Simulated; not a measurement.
# K2AlGaO4 (built on the sites of a database entry of KAlO2), mode at Γ of 210.2i cm⁻¹, pattern of space group no. 146: energy from the parent against largest atomic shift, fitted and tested on a withheld row

System: K2AlGaO4 (built on the sites of a database entry of KAlO2), mode at Γ of 210.2i cm⁻¹, pattern of space group no. 146, 2 K, 1 Ga, 1 Al and 4 O in the cell. Cell as run: a = 5.702, b = 5.702, c = 5.702 Å, angles 60.0, 60.0, 60.0°, 8 atoms. From the study “K2AlGaO4 (built on the sites of a database entry of KAlO2): following an unstable mode”.

Method: DFT LDA, scalar-relativistic, plane waves, PAW. Settings shared by all rows: cutoff 420 eV. Of the 4 patterns followed to their end from this parent, this one ends 27.9 meV/atom above the lowest, I-4. Another end point lies within 1 meV/atom; how such a difference moves with mesh and cutoff was not tested. Each path keeps the symmetry of its pattern, so a lower phase may lie along a pattern not tried. The starting cell was built on a prototype and not taken from a measurement, so the phase need not exist.

Computed values, one withheld:

```csv
largest atomic shift (Å),energy from the parent (meV/atom)
0,0.00
0.04,-0.78
0.08,-3.08
0.14,?
0.22,-21.13
0.32,-39.33
0.45,-59.99
0.6,-64.22
```

Q: What energy from the parent should the row at largest atomic shift = 0.14 Å hold? Fit a suitable law to the other rows.

**Law.** Measured from the parent, where it is zero, the energy is expanded in even powers of the amplitude, as for a mode whose two signs are alike. In symbols, E = c2 u² + c4 u⁴ + c6 u⁶, with energy from the parent in meV/atom.

**Fit.** Least squares on 6 rows gives c2 = -485.06, c4 = 1036.38 and c6 = -512.553.

```
largest atomic shift (Å)  computed      fit  computed − fit
                    0.04     -0.78   -0.773          -0.007
                    0.08     -3.08   -3.062          -0.018
                    0.22    -21.13  -21.107          -0.023
                    0.32    -39.33  -39.353           0.023
                    0.45    -59.99  -59.983          -0.007
                     0.6    -64.22  -64.220           0.000
```

The quadratic term is negative, so the parent is unstable along this mode; the fit's minimum lies at u = 0.549 Å, 66.1 meV/atom down.

**Prediction.** At largest atomic shift = 0.14 Å the law predicts -9.113 meV/atom. The computed value is -9.14 meV/atom, 0.027 below the prediction. The row lies between fitted rows, so this is an interpolation. The miss is 1.7 times the rms residual of the fit, 0.016.

Measured cost of this study's runs, whether or not they are used above (LDA, K2AlGaO4, cutoff 420 eV), all on 8 threads of Intel Xeon Platinum 8488C (Sapphire Rapids), shared host:

| run | atoms | k-mesh | q-mesh | runs | wall time |
| --- | --- | --- | --- | --- | --- |
| SCF | 8 | 4×4×4 | – | 18 | 0.61 to 2.5 s each |
| cell relaxation | 8 | 4×4×4 | – | 4 | 2.5 to 12 s each |
| DFPT phonons | 8 | 4×4×4 | – | 1 | 31 s |
| DFPT phonons | 8 | 4×4×4 | 4×4×4 | 1 | 5.3 min |
| SCF | 16 | 6×6×6 | – | 8 | 7.4 to 11 s each |
| cell relaxation | 16 | 6×6×6 | – | 1 | 89 s |
| cell relaxation | 8 | 6×6×6 | – | 1 | 3.7 s |
| DFPT phonons | 8 | 6×6×6 | – | 1 | 88 s |

[Logs are printed without paths, hosts, clocks, repeated set-up lines and the standing remarks that a program may print on its own settings, such as how far it seeks lower states.]

[Hosts, paths, dates, database ids (printed as entryN), source tags and the programs' standing remarks are cut or masked in the printed files.]
